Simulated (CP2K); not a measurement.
Consider 2-methylimidazole at its PBE geometry (Å).

```xyz
12

C     1.8688    0.0178    0.3657
C     0.3911    0.1252    0.1933
N    -0.4129    0.9598    0.8403
C    -1.6857    0.7080    0.3638
C    -1.6615   -0.2880   -0.5855
N    -0.3294   -0.6517   -0.6840
H     2.1826    0.7499    1.1169
H     2.4082    0.2292   -0.5700
H     2.1735   -0.9826    0.7082
H    -2.5443    1.2606    0.7307
H    -2.4332   -0.7597   -1.1818
H     0.0430   -1.3686   -1.2977
```

Method: CP2K XAS_TDP, all-electron GAPW, PBEh(45%), aug-cc-pVDZ, TDA, GW2X-corrected core level, no relativity.

Question: Predict the bright core excitations at the C K edge.

Leading lines: C1 290.51 eV, C2 288.53 eV, C4 288.31 eV and C5 288.41 eV. The leading line of an atom is its first one with 35 % of the strongest within 2.5 eV of its lowest line over the strength cut. Core ionisation energies at this level: C2 293.02, C4 291.89, C1 292.50 and C5 292.31 eV.

The first six lines of each atom with a strength over 0.0015:

```tsv
atom	energy (eV)	states	strength, one atom	above the computed threshold
C1 (bonded to C and 3 H)	290.28	1	0.0054	
	290.51	1	0.0099	
	291.28	1	0.0070	
	291.50	1	0.0159	
	291.60	1	0.0093	
	292.62	1	0.0015	yes
C2 (bonded to C and 2 N)	288.53	1	0.0590	
	291.96	1	0.0022	
	292.74	1	0.0056	
	292.86	1	0.0021	
	293.58	1	0.0018	yes
	293.63	1	0.0051	yes
C4 (bonded to C, N and H)	288.31	1	0.0519	
	290.27	1	0.0050	
	290.47	1	0.0023	
	290.69	1	0.0041	
	291.55	2	0.0021	
	292.25	1	0.0023	yes
C5 (bonded to C, N and H)	288.41	1	0.0501	
	290.15	1	0.0097	
	290.99	1	0.0036	
	291.79	1	0.0025	
	292.24	1	0.0024	
	292.34	1	0.0054	yes
```

Lines are vertical, at one geometry, with no vibrational structure. GW2X ionisation energies and lines can be off by 1 to 2 eV either way, and a good line position may hide errors that cancel. These values hold no scalar relativity, about 0.1 eV for C 1s. Rydberg lines, and the discretised continuum above threshold, depend on the basis and the box.

Cost of the run (CP2K, core-level spectrum, PBEh(45%), all-electron, C4H6N2, 12 atoms, basis aug-cc-pVDZ): 39 s of wall time on 2 threads of Arm Neoverse V1, shared host.

[Banner, clock and machine lines of the logs are left out without a mark of their own.]

[Logs are printed without paths, hosts, clocks, repeated set-up lines and the standing remarks that a program may print on its own settings, such as how far it seeks lower states.]

[Hosts, paths, dates, database ids (printed as entryN), source tags and the programs' standing remarks are cut or masked in the printed files.]
